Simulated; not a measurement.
# The gap of SbAs (honeycomb multilayer): a ladder of methods and an error budget

Wanted: the gap of SbAs (honeycomb multilayer) by functionals, hybrids and G0W0, carried to the basis limit, with what remains uncertain.

Method: density functionals, hybrids, G0W0, plane waves, PAW.

### 1. The structure

The cell holds 4 atoms: 2 As and 2 Sb. Cell: a = 3.860 Å, b = 3.860 Å, c = 39.900 Å, α = 90.0°, β = 90.0°, γ = 120.0°. Regions: layer 1 (AsSb-hc), 2 atoms (1 As and 1 Sb); layer 2 (AsSb-hc), 2 atoms (1 As and 1 Sb). Vacuum lies along c.

The start is a generated structure, not a measured one. At the settings of the band run the largest force is still 0.07 eV/Å. Spin-orbit coupling is left out unless a step names it. The Coulomb interaction is cut off across the vacuum.

### 2. Relaxing the structure

Gaps follow bond lengths, so the structure is brought to rest first.

This step: DFT, PBE-D3(BJ), plane waves, PAW; PAW set soft_1.

Contents of input.yaml:

```yaml
crystal:
  lattice:
    - [3.86, 0.0, 0.0]
    - [-1.93, 3.3428580586, 0.0]
    - [0.0, 0.0, 39.9]
  atoms:
    - { symbol: As, position: [0.3333333333, 0.6666666667, 0.4586466166] }
    - { symbol: Sb, position: [0.6666666667, 0.3333333333, 0.4205513785] }
    - { symbol: As, position: [0.6666666667, 0.3333333333, 0.5794486215] }
    - { symbol: Sb, position: [0.3333333333, 0.6666666667, 0.5413533834] }
  periodic: [true, true, false]
kpoints:
  mp_grid: { grid: [6, 6, 1] }
hamiltonian:
  xc: pbe
  dispersion: d3bj
  pseudopotentials: { kind: paw, paw: { folder: soft_1 } }
scf:
  occupations: { method: fermi_dirac, width: 0.02 }
relax:
  f_tol: 0.01
  max_steps: 100
  cell: {}
```

Command:

```bash
$ dft run input.yaml --threads 4 --pin off --max-ram 17510MiB --backend cpu --events-out ev --progress --plain --runs-dir out
```

Numbers of over 12 decimals in the logs are rounded to 6 here.

Output:

```text
Engine: dft, aarch64-unknown-linux-gnu
Pseudopotentials: kind: paw
Pseudopotential: As, paw, valence charge 15, recommended cutoff 420 eV (normal), soft_1/As.paw
Pseudopotential: Sb, paw, valence charge 15, recommended cutoff 420 eV (normal), soft_1/Sb.paw
Functional definition: PBE
  parameter kappa = 0.804
  parameter beta = 0.066725
  exchange = pbe_x(kappa = kappa, mu = beta*pi^2/3)
  correlation = pbe_c(beta = beta)
Crystal: 4 atoms, lattice volume = 514.847 Å³
Basis set: ecut = 420 eV, 10129 PW (Γ), exchange–correlation on 54×54×540 points (8 copies of the dense FFT grid, shifted against one another)
Bands: 36, of which v1, the nominal top of the filled ones, is band 30 counted from 1 (29 counted from 0)
Symmetry: 6 space group operations
Space group: P3m1 (ITA 156), of the structure as read, at distance tolerance 8.0e-5 Å
k-points: 7 of 36 (time reversal used)
Non-local potential: As, projectors of the file, l = 0: 2, l = 1: 2, l = 2: 3, l = 3: 1
Non-local potential: Sb, projectors of the file, l = 0: 2, l = 1: 2, l = 2: 2, l = 3: 1
PAW form: soft (Blöchl's): semilocal exchange-correlation on the pseudo side does not see the compensation charge
PAW one-centre angular grid: As, 590 points (default); XC on 64 Gauss nodes
PAW one-centre angular grid: Sb, 590 points (default); XC on 64 Gauss nodes
Initial density: superposition of atomic densities (neutral atoms: chi_scale 0, normalization atom)
Initial wavefunctions: pseudopotential atomic-orbital guess
Functional: x = pbe(κ = 0.804, μ = 0.219515), c = pbe(β = 0.066725)
iter 1 solved again at ethr=2.65e-3 eV; its pass at ethr=3.10e-3 eV (dr2=1.59e0 eV) is discarded
SCF iter   1: F=—  HF=-22682.382569 eV  |F-HF|=—  |Δ(HF+E_count)|=         —  Δρ=1.17e-2  dr2=1.63e0  ethr=2.65e-3  ⟨swp⟩=1.1  Hψ=1794  notcnv=0
preconditioner: auto → Resta (q_TF=auto, 1.907 Å⁻¹)  ε∞=1.8  [insulator: Δε(μ)=0.613 eV  Ē_g=8.080 eV  σ=0.020 eV  W_gap=1.00  n_scr=54 (ndim 8)  ℏωp=7.3 eV  f_vac=0.735  D(μ)=0.00/eV (n_scr^D=0)  ε∞_Penn≈1.8  vacuum switching on, ρ_ref=4.7e-3 e/Å³]
SCF iter   2: F=—  HF=-22682.766735 eV  |F-HF|=—  |Δ(HF+E_count)|=   3.84e-1  Δρ=9.49e-3  dr2=1.35e1  ethr=2.65e-3  ⟨swp⟩=6.0  Hψ=560  notcnv=0  defer=5  recentre
preconditioner: auto → LDOS  [insulator: Δε(μ)=0.145 eV  Ē_g=7.947 eV  σ=0.020 eV  W_gap=0.95  n_scr=54 (ndim 8)  ℏωp=7.3 eV  f_vac=0.737  D(μ)=0.89/eV (n_scr^D=6)  ε∞_Penn≈1.8  β→1.0]
SCF iter   3: F=—  HF=-22682.257634 eV  |F-HF|=—  |Δ(HF+E_count)|=   5.09e-1  Δρ=8.30e-3  dr2=6.74e-1  ethr=2.65e-3  ⟨swp⟩=4.3  Hψ=450  notcnv=0  defer=9
SCF iter   4: F=—  HF=-22682.181463 eV  |F-HF|=—  |Δ(HF+E_count)|=   7.62e-2  Δρ=3.03e-3  dr2=7.78e-2  ethr=1.12e-3  ⟨swp⟩=3.1  Hψ=419  notcnv=0  defer=9
[...]
relax step   5: F+E_penalty+E_count = -22682.26326344 eV  Δ(F+E_penalty+E_count) = -1.284e-3 eV  max|allowed force component| = 1.467e-2 eV/Å  Δτ_max = 0.0171 Å  P = -0.373 N/m  Ω = 510.748 Å³  energy of the carried Pulay correction = +1.119e-4 eV  fix = [c, alpha, beta]  reactions: c -0.000 N/m  (6 SCF iters, dr2 threshold 2.65e-7 eV, accepted)
[...]
relax step   7: F+E_penalty+E_count = -22682.26415688 eV  Δ(F+E_penalty+E_count) = +2.048e-4 eV  max|allowed force component| = 7.138e-3 eV/Å  Δτ_max = 0.0000 Å  P = -0.034 N/m  Ω = 507.389 Å³  fix = [c, alpha, beta]  reactions: c -0.000 N/m  stress off target by 3.37e-2 N/m on what of the cell is left free  SCF on the basis re-selected at this cell (its energy is not comparable with the rows above)  (8 SCF iters)
basis re-selected at this cell: Δ(F+E_penalty+E_count) = +2.048e-4 eV, ΔP = -0.001 N/m vs the last step (what re-selecting the basis moved, of the pressure what is left beyond the Pulay correction that the steps carried, after the strain that the cell walked since its last selection, with what the two solves' SCF thresholds leave and, on support functions, any second-order correction that the steps lacked; it is no m [...]
SCF converged after 8 iterations
Free energy (F): -22682.264157 eV
Harris-Foulkes:  -22682.264157 eV  (|F-HF|=2.18e-11)
Internal energy: -22682.264157 eV  (E = F + TS)
E sigma→0 (E₀):  -22682.264157 eV
Fermi energy:    -4.457514 eV
--- Per-component energies (eV) ---
  E_band       = -1671.233553
  E_kinetic    = 517.394325
  E_local      = -180390.931027  (includes V_loc(G=0)·N_el)
  E_nonlocal   = -6.743835
  E_hartree    = 89736.609001
  E_xc         = -336.592693
  E_vxc        = -326.148147  (∫ρ·V_xc dr)
  E_paw        = -13113.701100  (= ΣΔE_a)
  E_vpaw       = -938.022952  (= ΣTr[D̂ρ^β])
  E_aug_tail   = 0.000265  (compensation charges beyond the density's cutoff)
  E_ewald      = 80912.779471
  E_disp       = -1.078564  (pairwise vdW)
  E_smearing   = -0.000000  (= −TS)
  E_closure    = 0.000000  (closes the sum)
  Σ components = -22682.264157   (vs F -22682.264157, Δ=0.00e0)
--- Forces (eV/Å), atoms counted from 1 ---
  atom   1  As    -0.00000000    -0.00000000    -0.00713799
  atom   2  Sb     0.00000000     0.00000000     0.00680665
  atom   3  As     0.00000000     0.00000000    -0.00567274
  atom   4  Sb     0.00000000    -0.00000000     0.00600406
  max |Σ_I F_I| component: 1.64e-8 eV/Å
--- 2D stress c σ (N/m, compression-positive) ---
       -0.033665      -0.000000      -0.000000
       -0.000000      -0.033665       0.000000
       -0.000000       0.000000      -0.000000
  P = ½ c Tr σ = -0.0337 N/m
--- Relaxed structure (6 steps of the walk, 6 accepted, 1 SCFs on fresh bases) ---
  F+E_penalty+E_count = -22682.26415688 eV   max|allowed force component| = 7.138e-3 eV/Å   (the final SCF, on the basis selected at the relaxed cell)
  cell:  # Å, volume = 507.3888 Å³
    - [3.831940, -2.076870071286948e-18, 0]
    - [-1.915970, 3.318557, 0]
    - [0, 0, 39.9]
  atoms:
    - { symbol: As, position: [0.333333, 0.666667, 0.451289] }
    - { symbol: Sb, position: [0.666667, 0.333333, 0.413283] }
    - { symbol: As, position: [0.666667, 0.333333, 0.586714] }
    - { symbol: Sb, position: [0.333333, 0.666667, 0.548713] }
```

Elapsed: 32 s, on 4 threads of Arm Neoverse N1, shared host; peak memory 0.79 GiB.

Relaxation path:

```tsv
step	energy less that of the first step (eV)	largest force component (eV/Å)	volume (Å³)
1	0.0000	0.4882	514.85
2	-0.0493	0.6793	515.64
3	-0.0906	0.0773	513.97
4	-0.0961	0.0214	512.49
5	-0.0974	0.0147	510.75
6	-0.0985	0.0072	507.39
7*	-0.0983	0.0071	507.39
```

Relaxation steps marked * repeat the geometry before them on a plane-wave basis chosen anew for their cell, so energy and pressure can jump there.

Forces are held to the 6 operations that the run works with; a distortion that breaks them can't arise in this run.

```tsv
cell as run	before	after	change
a (Å)	3.860	3.832	-0.7 %
b (Å)	3.860	3.832	-0.7 %
```

The atoms that moved most (Å, along periodic axes as changes of fractional coordinates times the final cell, across vacuum about the mean position):

```tsv
atom	dx	dy	dz	length
Sb4	0.000	0.000	0.294	0.294
As1	0.000	0.000	-0.294	0.294
Sb2	0.000	0.000	-0.290	0.290
As3	0.000	0.000	0.290	0.290
```

Final coordinates:

```cif
data_structure
_symmetry_space_group_name_H-M 'P 1'
_symmetry_Int_Tables_number 1
_cell_length_a 3.8319
_cell_length_b 3.8319
_cell_length_c 39.9000
_cell_angle_alpha 90.000
_cell_angle_beta 90.000
_cell_angle_gamma 120.000
_cell_volume 507.39
loop_
_atom_site_label
_atom_site_type_symbol
_atom_site_fract_x
_atom_site_fract_y
_atom_site_fract_z
_atom_site_occupancy
As1 As 0.33333 0.66667 0.45129 1
Sb2 Sb 0.66667 0.33333 0.41328 1
As3 As 0.66667 0.33333 0.58671 1
Sb4 Sb 0.33333 0.66667 0.54871 1
```

### 3. PBE bands

The cheap functional maps the bands first; the places of the edges decide which points the dearer methods must see.

This step: DFT, PBE, plane waves, PAW; PAW set soft_1.

The cell differs from the one that the last finished run ended in (c 39.900 → 37.000 Å).

Contents of input.yaml:

```yaml
crystal:
  lattice:
    - [3.8319398262, 0.0, 0.0]
    - [-1.9159699131, 3.3185572352, 0.0]
    - [0.0, 0.0, 37.0]
  atoms:
    - { symbol: As, position: [0.3333333333, 0.6666666667, 0.4474723202] }
    - { symbol: Sb, position: [0.6666666667, 0.3333333333, 0.4064877876] }
    - { symbol: As, position: [0.6666666667, 0.3333333333, 0.5935122124] }
    - { symbol: Sb, position: [0.3333333333, 0.6666666667, 0.5525328029] }
  periodic: [true, true, false]
kpoints:
  mp_grid: { grid: [6, 6, 1] }
  band_path:
    path:
      - [0, 0, 0]
      - [0.5, 0, 0]
      - [0.3333333333333, 0.3333333333333, 0]
      - [0, 0, 0]
    npoints: 10
hamiltonian:
  xc: pbe
  pseudopotentials: { kind: paw, paw: { folder: soft_1 } }
scf:
  occupations: { method: fermi_dirac, width: 0.02 }
  n_extra_bands: 5
output:
  eigenvalues: true
  forces: true
  stress: true
  write_density: true
  write_potential: true
  elf: true
  volumetric_format: npy
```

Output:

```text
[...]
Crystal: 4 atoms, lattice volume = 470.511 Å³
Basis set: ecut = 420 eV, 9147 PW (Γ), exchange–correlation on 54×54×500 points (8 copies of the dense FFT grid, shifted against one another)
Bands: 35, of which v1, the nominal top of the filled ones, is band 30 counted from 1 (29 counted from 0)
Symmetry: 6 space group operations
[...]
k-points: 7 of 36 (time reversal used)
[...]
SCF iter  12: F=-22681.185596 eV  HF=-22681.185596 eV  |F-HF|=2.98e-8  |Δ(HF+E_count)|=   1.38e-8  Δρ=9.53e-7  dr2=3.85e-8  ethr=1.67e-10  ⟨swp⟩=10.4  Hψ=1944  notcnv=0
SCF 1 converged in 12 iterations: F = -22681.185596 eV  dr2 = 3.85e-8
[...]
NSCF: frozen V_eff on 31 k-points
WARN: The output density's exchange-correlation potential varies sharply where the density is thin. Do not read a vacuum level from v_tot or v_xc, or from such a field of the output density. On a cell that repeats whose density bears no net charge and no dipole along the vacuum's axis use v_es (v_loc + v_h of the components); under efield.dipole_correction with no amplitude use v_es + v_field, which holds any externa [...]
SCF converged after 12 iterations
Free energy (F): -22681.185596 eV
[...]
Internal energy: -22681.185596 eV  (E = F + TS)
E sigma→0 (E₀):  -22681.185596 eV
Fermi energy:    -4.457543 eV
[...]
--- Forces (eV/Å), atoms counted from 1 ---
  atom   1  As     0.00000000     0.00000000    -0.05420132
  atom   2  Sb     0.00000000     0.00000000    -0.06444067
  atom   3  As     0.00000000     0.00000000     0.04887506
  atom   4  Sb     0.00000000     0.00000000     0.06979655
  max |Σ_I F_I| component: 2.96e-5 eV/Å
--- 2D stress c σ (N/m, compression-positive) ---
        1.392751      -0.000000       0.000000
       -0.000000       1.392751       0.000000
        0.000000       0.000000       0.000000
  P = ½ c Tr σ = 1.3928 N/m
--- Band table (eV; the first three rows and the last of 7) ---
  k-point 0: bands = [... 26 lower, -5.1840, -5.1628, -4.9727, -4.9727, -3.4259, -2.9186, -1.8656, -1.8656, ... 1 higher]
  k-point 1: bands = [... 26 lower, -6.1036, -5.7684, -5.5582, -5.0550, -3.1268, -2.7901, -1.5740 (-1.5740°), -1.3855, ... 1 higher]
  k-point 2: bands = [... 26 lower, -6.5629, -6.3537, -6.2529, -5.6006, -3.9214, -3.3262, -1.9004, -1.2489, ... 1 higher]
  k-point 6: bands = [... 26 lower, -7.5005, -7.1108, -6.9029, -6.5620, -3.7079, -3.1988, -1.6622, -1.5319, ... 1 higher]
  ° read free of the cell's end (the report's vacuum.weakly_bound_levels)
```

Wall time 17 s (4 threads); peak memory 0.88 GiB; 65 s of CPU time.

This step gave:

```
filled bands                    : 30
gap                             : 1.051 eV
valence top at                  : Γ
conduction bottom at            : k = (0.000, 0.333, 0.000)
least direct gap                : 1.477 eV
cell height                     : 37 Å
thickness between outer atoms   : 6.920 Å
ionisation potential (top face) : 5.245 eV
electron affinity (top face)    : 4.193 eV
```

The gap is indirect, with the least direct gap 0.43 eV higher.

The electronic bands at the labelled points (eV, zero at the top of the highest nominally filled band):

```tsv
point	band 27	band 28	band 29	band 30	band 31	band 32	band 33	band 34
Γ	-0.21	-0.19	0.00	0.00	1.55	2.05	3.11	3.11
halfway	-1.23	-1.08	-1.02	-0.21	1.27	1.73	3.53	3.79
M	-1.94	-1.90	-1.69	-1.40	1.45	1.77	2.35	3.22
halfway	-2.63	-2.26	-1.89	-1.38	1.79	2.32	3.01	3.22
K	-2.53	-2.14	-1.93	-1.59	1.26	1.77	3.31	3.44
halfway	-2.23	-2.02	-1.03	-0.20	2.09	2.56	3.00	3.22
Γ	-0.21	-0.19	0.00	0.00	1.55	2.05	3.11	3.11
```

ELF in the ca plane at fractional y = 0.333, with atoms of Sb and As within 0.2 Å of it. It is the smooth field of the valence electrons, not physical close to the nuclei.

Values, 6 rows by 16 columns, each cell a mean:
```
0.00 0.00 0.00 0.00 0.09 0.54 0.68 0.37 0.46 0.30 0.06 0.11 0.33 0.57 0.62 0.74
0.00 0.00 0.00 0.01 0.22 0.77 0.61 0.09 0.28 0.13 0.01 0.02 0.14 0.44 0.25 0.82
0.00 0.00 0.00 0.01 0.19 0.74 0.64 0.15 0.32 0.15 0.02 0.03 0.17 0.48 0.37 0.82
0.00 0.00 0.00 0.00 0.05 0.39 0.63 0.43 0.52 0.41 0.11 0.19 0.41 0.56 0.62 0.62
0.00 0.00 0.00 0.00 0.00 0.04 0.15 0.29 0.52 0.62 0.24 0.38 0.53 0.40 0.26 0.10
0.00 0.00 0.00 0.00 0.01 0.09 0.28 0.36 0.54 0.59 0.22 0.34 0.52 0.44 0.37 0.21
```
Columns run along c (16.0 Å, from fractional 0.21 to 0.64 of the cell), rows up along a (3.8 Å). Atoms in or near the plane, at fractional coordinates: Sb at (0.41, 0.67), As at (0.59, 0.67).

Valence density in the ca plane at fractional y = 0.333, with atoms of Sb and As within 0.2 Å of it. It is the smooth field of the valence electrons, not physical close to the nuclei.

Values in e/Å³, 6 rows by 16 columns, each cell a mean:
```
 0  0  0  0  0  0  0  1  0  0  0  0  0  0  1  0
 0  0  0  0  0  0  1  9  1  0  0  0  0  1 15  1
 0  0  0  0  0  0  1  6  1  0  0  0  0  1  9  0
 0  0  0  0  0  0  0  0  0  0  0  0  0  0  0  0
 0  0  0  0  0  0  0  0  0  0  0  0  0  0  0  0
 0  0  0  0  0  0  0  0  0  0  0  0  0  0  0  0
```
Columns run along c (16.0 Å, from fractional 0.21 to 0.64 of the cell), rows up along a (3.8 Å). Atoms in or near the plane, at fractional coordinates: Sb at (0.41, 0.67), As at (0.59, 0.67).

### 4. PBE+SOC

The many-body steps leave out spin-orbit coupling, so its effect is taken from a two-component run, with twice the bands.

This step: DFT, PBE with spin-orbit coupling, plane waves, PAW; PAW set soft_1.

input.yaml, as its differences from that of step 3:

```diff
@@ -15,13 +15,17 @@
     path:
-      - [0, 0, 0]
-      - [0.5, 0, 0]
-      - [0.3333333333333, 0.3333333333333, 0]
-      - [0, 0, 0]
-    npoints: 10
+      - [0.0, 0.0, 0.0]
+      - [0.5, 0.0, 0.0]
+      - [0.3333333333, 0.3333333333, 0.0]
+      - [0.0, 0.3333333333, 0.0]
+      - [0.25, 0.0, 0.0]
+    npoints: 1
 hamiltonian:
   xc: pbe
-  pseudopotentials: { kind: paw, paw: { folder: soft_1 } }
+  pseudopotentials: { kind: paw_fr, paw: { folder: soft_1 } }
 scf:
   occupations: { method: fermi_dirac, width: 0.02 }
-  n_extra_bands: 5
+  n_extra_bands: 10
+magnetization:
+  noncollinear: true
+  spin_orbit: true
 output:
@@ -30,5 +34 @@
   stress: true
-  write_density: true
-  write_potential: true
-  elf: true
-  volumetric_format: npy
```

Output:

```text
[...]
non-collinear run that drives no moment, with spin-orbit: no starting moment large enough to seed its density (crystal.atoms[].spin), no starting occupations that ask for one, no magnetisation constraint and no magnetic field, so the semilocal B_xc is pinned to zero
Crystal: 4 atoms, lattice volume = 470.511 Å³
[...]
k-point 1: bands = [... 56 lower, -5.5596, -5.5586, -5.0443, -5.0007, -3.1569, -3.1260, -2.8327, -2.7919, ... 6 higher]
  k-point 2: bands = [... 56 lower, -6.1890, -6.1621, -5.6188, -5.5419, -3.9455, -3.8894, -3.3650, -3.2917, ... 6 higher]
  k-point 6: bands = [... 56 lower, -6.9505, -6.8547, -6.6021, -6.5106, -3.7282, -3.6827, -3.2188, -3.1769, ... 6 higher]
  ° read free of the cell's end (the report's vacuum.weakly_bound_levels)
[key lines of the parts left out:]
SCF converged after 10 iterations
Magnetization: |M| = 0.0000 μB,  M = (+0.0000, +0.0000, +0.0000) μB
Free energy (F): -22686.255880 eV
Fermi energy:    -4.385939 eV
P = ½ c Tr σ = 1.4351 N/m
```

It took 53 s on 4 threads; peak memory 2.5 GiB; 3.5 min of CPU time.

This step gave:

* gap: 0.8578 eV
* valence top at: Γ
* conduction bottom at: k = (0.000, 0.333, 0.000)
* least direct gap: 1.359 eV
* ionisation potential (top face): 5.069 eV
* electron affinity (top face): 4.211 eV

The gap stands −0.19 eV against PBE.

### 5. HSE06

HSE06 mixes in a quarter of exact exchange at short range. Exchange couples all pairs of k points, which makes a full band path dear, so levels are read on the mesh and at chosen points.

This step: DFT, HSE06, plane waves, PAW; PAW set soft_1.

input.yaml, the sections that differ from step 4:

```yaml
hamiltonian:
  xc: hse06
  pseudopotentials: { kind: paw, paw: { folder: soft_1 } }
scf:
  occupations: { method: fixed }
  n_extra_bands: 5
output:
  eigenvalues: true
# crystal, kpoints: as in step 4
# magnetization: removed
```

Output:

```text
[...]
davidson cushion auto → on  (no smearing: the cushion is to keep the highest requested band from converging to the state above it; pin scf.eigensolver.cushion to override)
Crystal: 4 atoms, lattice volume = 470.511 Å³
Basis set: ecut = 420 eV, 9147 PW (Γ)
Bands: 35, of which v1, the nominal top of the filled ones, is band 30 counted from 1 (29 counted from 0)
Symmetry: 6 space group operations
[...]
k-points: 7 of 36 (time reversal used)
[...]
k-point 0: bands = [... 26 lower, -5.6206, -5.5498, -5.3605, -5.3605, -3.1520, -2.6115, -1.5869, -1.5869, ... 1 higher]
  k-point 1: bands = [... 26 lower, -6.6082, -6.2573, -5.9984, -5.4501, -2.9333, -2.5513, -1.2480, -1.0502, ... 1 higher]
  k-point 2: bands = [... 26 lower, -7.1390, -6.8812, -6.7734, -6.0202, -3.8064, -3.1692, -1.6397, -0.9371, ... 1 higher]
  k-point 6: bands = [... 26 lower, -8.1689, -7.7101, -7.5061, -7.0926, -3.6015, -3.0325, -1.3520, -1.2292, ... 1 higher]
  the weakly bound empty levels are not read free of the cell's end (exact_exchange)
[key lines of the parts left out:]
Free energy (F): -22691.917551 eV
Fermi energy:    -5.360469 eV
```

Run time: 4.8 min. Hardware: 4 threads; peak memory 7.5 GiB; 18 min of CPU time.

Numbers from this step:

* gap: 1.554 eV
* valence top at: Γ
* conduction bottom at: k = (0.000, 0.333, 0.000)
* least direct gap: 2.023 eV
* ionisation potential (top face): 5.663 eV
* electron affinity (top face): 4.109 eV

The gap stands +0.50 eV against PBE.

(Continued in part 2 of 2.)

[Paths, hosts, dates, memory and timing lines, banners, echoed tables and standing remarks are left out of the program output.]

[Logs are printed without paths, hosts, clocks, repeated set-up lines and the standing remarks that a program may print on its own settings, such as how far it seeks lower states.]

[Runs of the session that timed out or met a known fault of the program may be left out.]

[Cells called generated may have been cut or substituted from an entry of the Crystallography Open Database or the Materials Project.]

[Hosts, paths, dates, database ids (printed as entryN), source tags and the programs' standing remarks are cut or masked in the printed files.]
